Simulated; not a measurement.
Two G0W0 runs on InS (GaSe type monolayer).

The cell holds 4 atoms: 2 In and 2 S. Cell: a = 3.875 Å, b = 3.875 Å, c = 33.600 Å, α = 90.0°, β = 90.0°, γ = 120.0°. Vacuum lies along c.

```xyz
4
Lattice="3.8747 0.0000 0.0000 -1.9373 3.3556 0.0000 0.0000 0.0000 33.6000" Properties=species:S:1:pos:R:3
In    0.0000    2.2371   18.1993
In    0.0000    2.2371   15.4007
S     1.9373    1.1185   19.3935
S     1.9373    1.1185   14.2065
```

The structure was relaxed with PBE-D3(BJ). The runs that relaxed it are not among those shown.

The first (start PBE, 6×6×1 mesh, 404 empty bands, screening to 55 eV, PAW set soft_1 files; 8 threads of INTEL XEON PLATINUM 8581C at 2.10GHz (Emerald Rapids), shared host) gave, on its mesh: starting gap 1.86 eV, G0W0 gap 3.19 eV, mean of 1 + 4πα/V (set by the cell height) 2.00, 68 s.

Question: The second changes empty bands from 404 to 163 and screening cutoff (eV) from 55.0 to 30. What does it give?

It gave: starting gap 1.86 eV, G0W0 gap 3.20 eV, mean of 1 + 4πα/V (set by the cell height) 2.01, 18 s. The G0W0 gap moves by +0.01 eV, +0.00 eV from the start and +0.01 eV from the correction. Σc changes by +0.24 eV at the valence top and +0.25 eV at the conduction bottom, and Σx − Vxc between them by +0.00 eV.

Limits: not at the basis limit; coarse mesh for a sheet; no spin-orbit coupling.

[Paths, hosts, dates, memory and timing lines, banners, echoed tables and standing remarks are left out of the program output.]

[Logs are printed without paths, hosts, clocks, repeated set-up lines and the standing remarks that a program may print on its own settings, such as how far it seeks lower states.]

[Runs of the session that timed out or met a known fault of the program may be left out.]

[Cells called generated may have been cut or substituted from an entry of the Crystallography Open Database or the Materials Project.]

[Hosts, paths, dates, database ids (printed as entryN), source tags and the programs' standing remarks are cut or masked in the printed files.]
